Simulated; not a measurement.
# Barriers and T(E) in Si/CaF2/CoSi2, part 2 of 2

Is Si/CaF2/CoSi2 a contact for electrons or for holes? The semiconductor is Si diamond(111), undoped, with its far face capped by hydrogen, and the metal is CoSi2 fluorite(111), with CaF2 fluorite(111) between them (whole trilayers). After relaxation the nearest pair at the metal is Si–F at 3.82 Å, at a slant, too long for a bond. The common net has a side of 3.882 Å, which strains the semiconductor by +0.4 %, the layer between by -0.4 % and the metal by +2.4 %, against typed lattice constants near PBE's. The first steps treat the bulk crystals alone.

PBE DFT, plane waves, PAW files (the session's first sound run).

So far. Step 4 (Relaxation): The largest force component on a free atom ends at 0.012 eV/Å. At one or more of this run's solves the program warned of density in the dipole ramp over its bound, where dipole, forces and levels can be off. Step 5 (The contact's transmission, atomic planes in the …): The semiconductor's channels close between -0.30 and +0.35 eV. In the worse lead the potential repeats within 11 meV, which the program lets pass.

## 6. T(E) from the semiconductor into the metal, atomic planes in the barrier 9, gap between the electrodes 14.05 Å

System of this step: Si/CaF2/CoSi2. The cell holds 57 atoms: 38 Si, 6 F, 3 Ca, 9 Co and 1 H. Cell: a = 3.882 Å, b = 3.882 Å, c = 98.286 Å, α = 90.0°, β = 90.0°, γ = 120.0°. Regions: left electrode, 20 atoms (20 Si); barrier, 9 atoms (6 F and 3 Ca); right electrode, 27 atoms (18 Si and 9 Co). Vacuum lies along c.

A thicker layer between them.

input.yaml reads:

```yaml
crystal:
  lattice:
    - [3.882, 0.0, 0.0]
    - [-1.941, 3.3619106175, 0.0]
    - [0.0, 0.0, 98.2856171841]
  atoms:
    - { symbol: Si, position: [0.66666667, 0.33333333, 0.1577036442] }
    - { symbol: Si, position: [0.0, 0.0, 0.1656836501] }
    - { symbol: Si, position: [0.0, 0.0, 0.1897887063] }
    - { symbol: Si, position: [0.33333333, 0.66666667, 0.1977687122] }
    - { symbol: Si, position: [0.33333333, 0.66666667, 0.2218737684] }
    - { symbol: Si, position: [0.66666667, 0.33333333, 0.2298537743] }
    - { symbol: Si, position: [0.66666667, 0.33333333, 0.2539588305] }
    - { symbol: Si, position: [0.0, 0.0, 0.2619388364] }
[... 45 atom lines left out ...]
    - { symbol: Si, position: [0.66666667, 0.33333333, 0.8427512638] }
    - { symbol: Co, position: [0.0, 0.0, 0.8501546313] }
    - { symbol: Si, position: [0.33333333, 0.66666667, 0.8575579988] }
    - { symbol: H, position: [0.66666667, 0.33333333, 0.1424420012] }
kpoints:
  mp_grid: { grid: [8, 8, 1] }
scf:
  occupations: { method: fermi_dirac, width: 0.1 }
  max_iter: 150
hamiltonian:
  xc: pbe
efield:
  axis: 3
  dipole_correction: true
output:
  transmission:
    kmesh: [12, 12]
    e_range: [-2.5, 2.5]
    de: 0.05
    leads: [[8, 10], [42, 45]]
  dos: { projected: true, e_range: [-6, 5], de: 0.05 }
  write_potential: true
  write_density: true
  volumetric_format: npy
```

The run is started by

```bash
> dft run input.yaml --threads 8 --pin off --max-ram 24576MiB --backend cpu --events-out ev --progress --plain --runs-dir out
```

Wall time 5.3 min (8 threads of Arm Neoverse V2, shared host); peak memory 11 GiB; 40 min of CPU time.

Numbers from this step:

- free energy: -80639.7070 eV
- Fermi energy: 4.674 eV
- potential step in the lower lead: 0.8 meV
- work function, upper face: 4.950 eV
- work function, lower face: 4.350 eV
- dipole along the normal: -0.04327 e·Å
- dipole field: -0.006105 V/Å

One spin. The transmission, zone mean by energy, zero at the Fermi level:

| energy (eV) | transmission, zone mean |
| --- | --- |
| -2.400 | 5.6e-7 |
| -2.300 | 1.7e-6 |
| -2.200 | 4.7e-7 |
| -2.000 | 1.3e-7 |
| -1.800 | 7.4e-8 |
| -1.600 | 4.9e-8 |
| -1.450 | 1.3e-6 |
| -1.400 | 4.3e-8 |
| -1.200 | 4.4e-8 |
| -1.000 | 4.3e-8 |
| -0.800 | 4.4e-8 |
| -0.600 | 3.7e-8 |
| -0.400 | 1.1e-8 |
| -0.200 | 0 |
| 0.000 | 0 |
| 0.200 | 0 |
| 0.400 | 0 |
| 0.600 | 1.4e-10 |
| 0.800 | 2.8e-10 |
| 1.000 | 1.5e-9 |
| 1.200 | 1.7e-9 |
| 1.400 | 1.4e-7 |
| 1.600 | 2.5e-7 |
| 1.800 | 3.7e-7 |
| 2.000 | 6.0e-7 |
| 2.200 | 4.8e-6 |
| 2.250 | 7.3e-6 |
| 2.400 | 1.7e-6 |

One spin. Table of open channels, zone mean by energy, zero at the Fermi level:

| energy (eV) | lower lead | upper lead |
| --- | --- | --- |
| -2.400 | 1.76 | 1.15 |
| -2.200 | 1.55 | 1.44 |
| -2.000 | 1.59 | 1.55 |
| -1.800 | 1.30 | 2.03 |
| -1.600 | 1.34 | 1.75 |
| -1.400 | 0.938 | 1.36 |
| -1.200 | 0.604 | 1.67 |
| -1.000 | 0.562 | 1.63 |
| -0.800 | 0.312 | 1.67 |
| -0.600 | 0.146 | 1.96 |
| -0.400 | 0.0625 | 1.75 |
| -0.200 | 0 | 1.62 |
| 0.000 | 0 | 1.27 |
| 0.200 | 0 | 1.27 |
| 0.400 | 0.0417 | 0.986 |
| 0.600 | 0.208 | 0.944 |
| 0.800 | 0.375 | 0.722 |
| 1.000 | 0.75 | 0.597 |
| 1.200 | 0.903 | 0.597 |
| 1.400 | 1.19 | 0.569 |
| 1.600 | 1.53 | 0.882 |
| 1.800 | 1.99 | 1.09 |
| 2.000 | 2.15 | 1.17 |
| 2.200 | 2.36 | 1.54 |
| 2.400 | 1.91 | 1.83 |

Projected DOS an atom over height of the atomic layer and energy from the Fermi level. Layers: H Si Si Si Si Si Si Si Si Si Si Si Si Si Si Si Si Si Si Si Si F Ca F F Ca F F Ca F Si Co Si Si Co Si Si Co Si Si Co Si Si Co Si Si Co Si Si Co Si Si Co Si Si Co Si; projections on atoms miss part of the total, and the computed bands can run out at the top of the range; a column is the mean of 4 neighbouring layers, the last of those left over.

Ten even steps from '0' (0.00 states/eV) to '9' (2.25 states/eV), each cell a mean:
```
111110001101111
111110001111112
222220012222222
233330001111111
121220001111111
222220002222211
122220011121112
011100010000012
000000000000001
000000011111112
000001011121233
000000022343342
011110054374492
222220045595582
233330032242243
233330012232232
222222252232231
122229864444441
222214732222221
000005811111110
000004901101110
000010201111110
```
Columns: height of the atomic layer (Å) from 16.1 to 84.3 (not evenly spaced); rows upwards: energy from the Fermi level (eV) from -6 to 5.

The semiconductor's channels close between -0.30 and +0.35 eV. In the worse lead the potential repeats within 11 meV, which the program lets pass.

## 7. The contact's transmission, atomic planes in the barrier 12, gap between the electrodes 17.23 Å

System of this step: Si/CaF2/CoSi2. The cell holds 60 atoms: 38 Si, 8 F, 4 Ca, 9 Co and 1 H. Cell: a = 3.882 Å, b = 3.882 Å, c = 101.468 Å, α = 90.0°, β = 90.0°, γ = 120.0°. Regions: left electrode, 20 atoms (20 Si); barrier, 12 atoms (8 F and 4 Ca); right electrode, 27 atoms (18 Si and 9 Co). Vacuum lies along c.

input.yaml reads:

```yaml
crystal:
  lattice:
    - [3.882, 0.0, 0.0]
    - [-1.941, 3.3619106175, 0.0]
    - [0.0, 0.0, 101.4684486223]
  atoms:
    - { symbol: Si, position: [0.66666667, 0.33333333, 0.1527568442] }
    - { symbol: Si, position: [0.0, 0.0, 0.1604865357] }
    - { symbol: Si, position: [0.0, 0.0, 0.1838354719] }
    - { symbol: Si, position: [0.33333333, 0.66666667, 0.1915651634] }
    - { symbol: Si, position: [0.33333333, 0.66666667, 0.2149140995] }
    - { symbol: Si, position: [0.66666667, 0.33333333, 0.222643791] }
    - { symbol: Si, position: [0.66666667, 0.33333333, 0.2459927272] }
    - { symbol: Si, position: [0.0, 0.0, 0.2537224187] }
[... 48 atom lines left out ...]
    - { symbol: Si, position: [0.0, 0.0, 0.8476837943] }
    - { symbol: Co, position: [0.33333333, 0.66666667, 0.8548549352] }
    - { symbol: Si, position: [0.66666667, 0.33333333, 0.8620260762] }
    - { symbol: H, position: [0.66666667, 0.33333333, 0.1379739238] }
kpoints:
  mp_grid: { grid: [8, 8, 1] }
scf:
  occupations: { method: fermi_dirac, width: 0.1 }
  max_iter: 150
hamiltonian:
  xc: pbe
efield:
  axis: 3
  dipole_correction: true
output:
  transmission:
    kmesh: [12, 12]
    e_range: [-2.5, 2.5]
    de: 0.05
    leads: [[8, 10], [45, 48]]
  dos: { projected: true, e_range: [-6, 5], de: 0.05 }
  write_potential: true
  write_density: true
  volumetric_format: npy
```

The job ended after 5.8 min (8 threads; peak memory 12 GiB).

One spin. Transmission, zone mean against energy, zero at the Fermi level:

| energy (eV) | transmission, zone mean |
| --- | --- |
| -2.50 | 6.8e-9 |
| -2.35 | 1.6e-8 |
| -2.25 | 1.5e-8 |
| -2.10 | 5.6e-9 |
| -1.95 | 2.2e-9 |
| -1.80 | 1.3e-9 |
| -1.70 | 2.0e-9 |
| -1.55 | 1.2e-9 |
| -1.45 | 3.1e-8 |
| -1.40 | 9.0e-10 |
| -1.30 | 9.3e-10 |
| -1.15 | 9.5e-10 |
| -1.00 | 9.3e-10 |
| -0.90 | 9.3e-10 |
| -0.75 | 9.2e-10 |
| -0.60 | 8.4e-10 |
| -0.45 | 5.8e-10 |
| -0.35 | 1.3e-10 |
| -0.20 | 0 |
| -0.05 | 0 |
| 0.00 | 0 |
| 0.05 | 0 |
| 0.20 | 0 |
| 0.35 | 0 |
| 0.45 | 5.8e-13 |
| 0.60 | 1.2e-12 |
| 0.75 | 7.7e-13 |
| 0.90 | 1.2e-11 |
| 1.00 | 1.5e-11 |
| 1.15 | 1.6e-11 |
| 1.30 | 5.8e-9 |
| 1.40 | 5.2e-9 |
| 1.55 | 6.9e-9 |
| 1.70 | 1.3e-8 |
| 1.80 | 1.2e-8 |
| 1.95 | 1.7e-8 |
| 2.10 | 3.2e-8 |
| 2.25 | 3.9e-7 |
| 2.35 | 1.1e-7 |
| 2.50 | 1.4e-7 |

The semiconductor's channels close between -0.30 and +0.35 eV. In the worse lead the potential repeats within 11 meV, which the program lets pass.

## 8. The series together

Times are for 8 threads of Arm Neoverse V2, shared host. Results by setting:

| no. | gap between the electrodes (Å) | potential step in the lower lead (meV) | time | memory (GiB) |
| --- | --- | --- | --- | --- |
| 1 | 10.87 | 0.7 | 4.7 min | 10 |
| 2 | 14.05 | 0.8 | 5.3 min | 11 |
| 3 | 17.23 | 0.7 | 5.8 min | 12 |

The runs together. Table of transmission, zone mean by energy, zero at the Fermi level:

| energy (eV) | 10.87 | 14.05 | 17.23 |
| --- | --- | --- | --- |
| -2.50 | 1.3e-5 | 4.1e-7 | 6.8e-9 |
| -2.35 | 3.1e-5 | 1.0e-6 | 1.6e-8 |
| -2.30 | 4.9e-5 | 1.7e-6 | 2.3e-8 |
| -2.15 | 1.2e-5 | 3.4e-7 | 7.3e-9 |
| -2.00 | 5.4e-6 | 1.3e-7 | 3.1e-9 |
| -1.80 | 3.3e-6 | 7.4e-8 | 1.3e-9 |
| -1.65 | 4.2e-6 | 9.6e-8 | 1.9e-9 |
| -1.45 | 4.6e-5 | 1.3e-6 | 3.1e-8 |
| -1.30 | 1.8e-6 | 4.3e-8 | 9.3e-10 |
| -1.10 | 2.1e-6 | 4.7e-8 | 9.6e-10 |
| -0.95 | 1.8e-6 | 4.1e-8 | 9.1e-10 |
| -0.80 | 2.0e-6 | 4.4e-8 | 9.1e-10 |
| -0.60 | 1.5e-6 | 3.7e-8 | 8.4e-10 |
| -0.45 | 9.9e-7 | 2.5e-8 | 5.8e-10 |
| -0.25 | 0 | 0 | 0 |
| -0.10 | 0 | 0 | 0 |
| 0.00 | 0 | 0 | 0 |
| 0.10 | 0 | 0 | 0 |
| 0.25 | 0 | 0 | 0 |
| 0.45 | 1.7e-8 | 7.4e-11 | 5.8e-13 |
| 0.60 | 3.2e-8 | 1.4e-10 | 1.2e-12 |
| 0.80 | 3.0e-8 | 2.8e-10 | 2.8e-12 |
| 0.95 | 1.5e-7 | 1.4e-9 | 1.5e-11 |
| 1.10 | 1.5e-7 | 1.5e-9 | 1.5e-11 |
| 1.30 | 3.8e-6 | 1.4e-7 | 5.8e-9 |
| 1.45 | 5.6e-6 | 1.6e-7 | 5.7e-9 |
| 1.65 | 2.0e-5 | 3.7e-7 | 1.2e-8 |
| 1.80 | 1.6e-5 | 3.7e-7 | 1.2e-8 |
| 2.00 | 2.0e-5 | 6.0e-7 | 2.1e-8 |
| 2.15 | 3.4e-5 | 1.1e-6 | 4.7e-8 |
| 2.25 | 1.5e-4 | 7.3e-6 | 3.9e-7 |
| 2.35 | 5.9e-5 | 2.3e-6 | 1.1e-7 |
| 2.45 | 8.5e-5 | 2.7e-6 | 1.3e-7 |
| 2.50 | 7.1e-5 | 2.7e-6 | 1.4e-7 |

## 9. The first cell with another functional, cutoff 500 eV

This step: r2SCAN DFT, plane waves, PAW files; ballistic transmission by layer matching between semi-infinite leads.

System of this step: Si/CaF2/CoSi2. The cell holds 54 atoms: 38 Si, 4 F, 2 Ca, 9 Co and 1 H. Its edges and angles: a = 3.882 Å, b = 3.882 Å, c = 95.103 Å, α = 90.0°, β = 90.0°, γ = 120.0°. Regions: left electrode, 20 atoms (20 Si); barrier, 6 atoms (4 F and 2 Ca); right electrode, 27 atoms (18 Si and 9 Co). Vacuum lies along c.

r2SCAN opens the gap somewhat, so the first cell is run again with it to see how the barriers share the change.

input.yaml reads:

```yaml
crystal:
  lattice:
    - [3.882, 0.0, 0.0]
    - [-1.941, 3.3619106175, 0.0]
    - [0.0, 0.0, 95.102785746]
  atoms:
    - { symbol: Si, position: [0.66666667, 0.33333333, 0.162981556] }
    - { symbol: Si, position: [0.0, 0.0, 0.171228631] }
    - { symbol: Si, position: [0.0, 0.0, 0.1961404178] }
    - { symbol: Si, position: [0.33333333, 0.66666667, 0.2043874928] }
    - { symbol: Si, position: [0.33333333, 0.66666667, 0.2292992797] }
    - { symbol: Si, position: [0.66666667, 0.33333333, 0.2375463547] }
    - { symbol: Si, position: [0.66666667, 0.33333333, 0.2624581415] }
    - { symbol: Si, position: [0.0, 0.0, 0.2707052165] }
[... 42 atom lines left out ...]
    - { symbol: Si, position: [0.33333333, 0.66666667, 0.8374885765] }
    - { symbol: Co, position: [0.66666667, 0.33333333, 0.8451397146] }
    - { symbol: Si, position: [0.0, 0.0, 0.8527908527] }
    - { symbol: H, position: [0.66666667, 0.33333333, 0.1472091473] }
kpoints:
  mp_grid: { grid: [8, 8, 1] }
scf:
  occupations: { method: fermi_dirac, width: 0.1 }
  max_iter: 150
hamiltonian:
  xc: r2scan
efield:
  axis: 3
  dipole_correction: true
output:
  transmission:
    kmesh: [12, 12]
    e_range: [-2.5, 2.5]
    de: 0.05
    leads: [[8, 10], [39, 42]]
  dos: { projected: true, e_range: [-6, 5], de: 0.05 }
  write_potential: true
  write_density: true
  volumetric_format: npy
```

The job ended after 7.7 min (8 threads; peak memory 15 GiB; 58 min of CPU time).

This step gave:

```
free energy                      : -77386.0019 eV
Fermi energy                     : 4.535 eV
potential step in the lower lead : 1.8 meV
potential step in the upper lead : 12.8 meV
work function, upper face        : 5.108 eV
work function, lower face        : 4.392 eV
dipole along the normal          : -0.05165 e·Å
dipole field                     : -0.007530 V/Å
```

One spin. Transmission, zone mean against energy, zero at the Fermi level:

| energy (eV) | transmission, zone mean |
| --- | --- |
| -2.50 | 9.9e-6 |
| -2.40 | 3.5e-5 |
| -2.35 | 2.7e-5 |
| -2.15 | 5.7e-6 |
| -2.00 | 2.5e-6 |
| -1.80 | 3.0e-6 |
| -1.65 | 1.1e-6 |
| -1.45 | 1.1e-6 |
| -1.30 | 1.3e-6 |
| -1.10 | 1.1e-6 |
| -0.95 | 1.2e-6 |
| -0.80 | 1.2e-6 |
| -0.60 | 7.9e-7 |
| -0.45 | 9.6e-8 |
| -0.25 | 0 |
| -0.10 | 0 |
| 0.00 | 0 |
| 0.10 | 0 |
| 0.25 | 0 |
| 0.45 | 0 |
| 0.60 | 2.0e-8 |
| 0.80 | 1.5e-8 |
| 0.95 | 6.2e-8 |
| 1.10 | 1.3e-7 |
| 1.30 | 1.2e-7 |
| 1.45 | 1.7e-7 |
| 1.65 | 3.6e-6 |
| 1.80 | 1.5e-5 |
| 1.85 | 1.7e-5 |
| 2.00 | 9.8e-6 |
| 2.15 | 1.6e-5 |
| 2.35 | 4.7e-5 |
| 2.40 | 5.5e-5 |
| 2.50 | 2.9e-5 |

One spin. Open channels, zone mean against energy, zero at the Fermi level:

| energy (eV) | lower lead | upper lead |
| --- | --- | --- |
| -2.400 | 1.63 | 1.15 |
| -2.200 | 1.59 | 1.44 |
| -2.000 | 1.47 | 1.53 |
| -1.800 | 1.34 | 1.88 |
| -1.600 | 1.02 | 1.77 |
| -1.400 | 0.729 | 1.11 |
| -1.200 | 0.646 | 1.63 |
| -1.000 | 0.354 | 1.55 |
| -0.800 | 0.312 | 1.88 |
| -0.600 | 0.146 | 1.92 |
| -0.400 | 0.00694 | 1.71 |
| -0.200 | 0 | 1.52 |
| 0.000 | 0 | 1.27 |
| 0.200 | 0 | 1.27 |
| 0.400 | 0.0417 | 0.979 |
| 0.600 | 0.125 | 0.979 |
| 0.800 | 0.292 | 0.736 |
| 1.000 | 0.583 | 0.653 |
| 1.200 | 0.75 | 0.556 |
| 1.400 | 0.944 | 0.514 |
| 1.600 | 1.32 | 0.444 |
| 1.800 | 1.49 | 0.840 |
| 2.000 | 1.99 | 0.924 |
| 2.200 | 2.15 | 1.13 |
| 2.400 | 2.38 | 1.38 |

Projected DOS an atom over height of the atomic layer and energy from the Fermi level. Layers: H Si Si Si Si Si Si Si Si Si Si Si Si Si Si Si Si Si Si Si Si F Ca F F Ca F Si Co Si Si Co Si Si Co Si Si Co Si Si Co Si Si Co Si Si Co Si Si Co Si Si Co Si; projections on atoms miss part of the total, and the computed bands can run out at the top of the range; a column is the mean of 4 neighbouring layers, the last of those left over.

Ten even steps from '_' (0.00 states/eV) to '@' (2.35 states/eV), each cell a mean:
```
..........____..............
..........____..........::::
::::::::::____..::::::::....
::::::::::____..............
..::::::::____..............
::::::::::____..::::::::....
..::::::..____....__..__....
__......__________________::
__________________________..
______________............::
__________..__::....::....==
______________------==--::==
__......______##----**----@@
..::::::::____@@++++@@++++%%
::::::::::____==::::==::::++
::::::::--____::::::--::::--
::----::::____::::::::::::::
..::::::::**@@------==----::
....::::..##==::::::::::::..
........__==++..............
__________++==............__
__________::::............__
```
Columns: height of the atomic layer (Å) from 16.1 to 80.7 (not evenly spaced); rows upwards: energy from the Fermi level (eV) from -6 to 5.

The semiconductor's channels close between -0.40 and +0.40 eV. In the worse lead the potential repeats within 13 meV, which the program lets pass.

## 10. Results

* valence edge of the semiconductor lead against the Fermi level, 6 planes: -0.30 eV
* conduction edge of the semiconductor lead against the Fermi level, 6 planes: +0.35 eV
* valence edge of the semiconductor lead against the Fermi level, 9 planes: -0.30 eV
* conduction edge of the semiconductor lead against the Fermi level, 9 planes: +0.35 eV
* valence edge of the semiconductor lead against the Fermi level, 12 planes: -0.30 eV
* conduction edge of the semiconductor lead against the Fermi level, 12 planes: +0.35 eV
* valence edge of the semiconductor lead against the Fermi level, r2SCAN: -0.40 eV
* conduction edge of the semiconductor lead against the Fermi level, r2SCAN: +0.40 eV

**Reading.** The metal's Fermi level lies in the gap of the semiconductor, 0.35 eV under the first conduction channel and 0.30 eV over the last valence one, as read in the lead, away from the contact; bands can bend on the way there. The edges are read from the typed mesh and energy grid, to 0.05 eV at best. Adding 6 atomic planes to the layer under the metal moves the conduction edge by +0.00 eV, about one grid step or less. r2SCAN moves the edges to -0.40 and +0.40 eV, 0.80 eV apart on the grid against 0.65 eV. The semiconductor is undoped and only a few nanometres thick, with its far face capped by hydrogen. A semilocal functional narrows gaps, and the two barriers add up to the gap, so their sum is too small. No spin-orbit coupling, phonons, disorder or image charges enter; the interfaces are ordered, one cell wide and lattice-matched by strain. Semilocal gaps are too small, which can bring a band edge of the barrier nearer to the Fermi level than it is.

[Logs are printed without paths, hosts, clocks, repeated set-up lines and the standing remarks that a program may print on its own settings, such as how far it seeks lower states.]

[Hosts, paths, dates, database ids (printed as entryN), source tags and the programs' standing remarks are cut or masked in the printed files.]
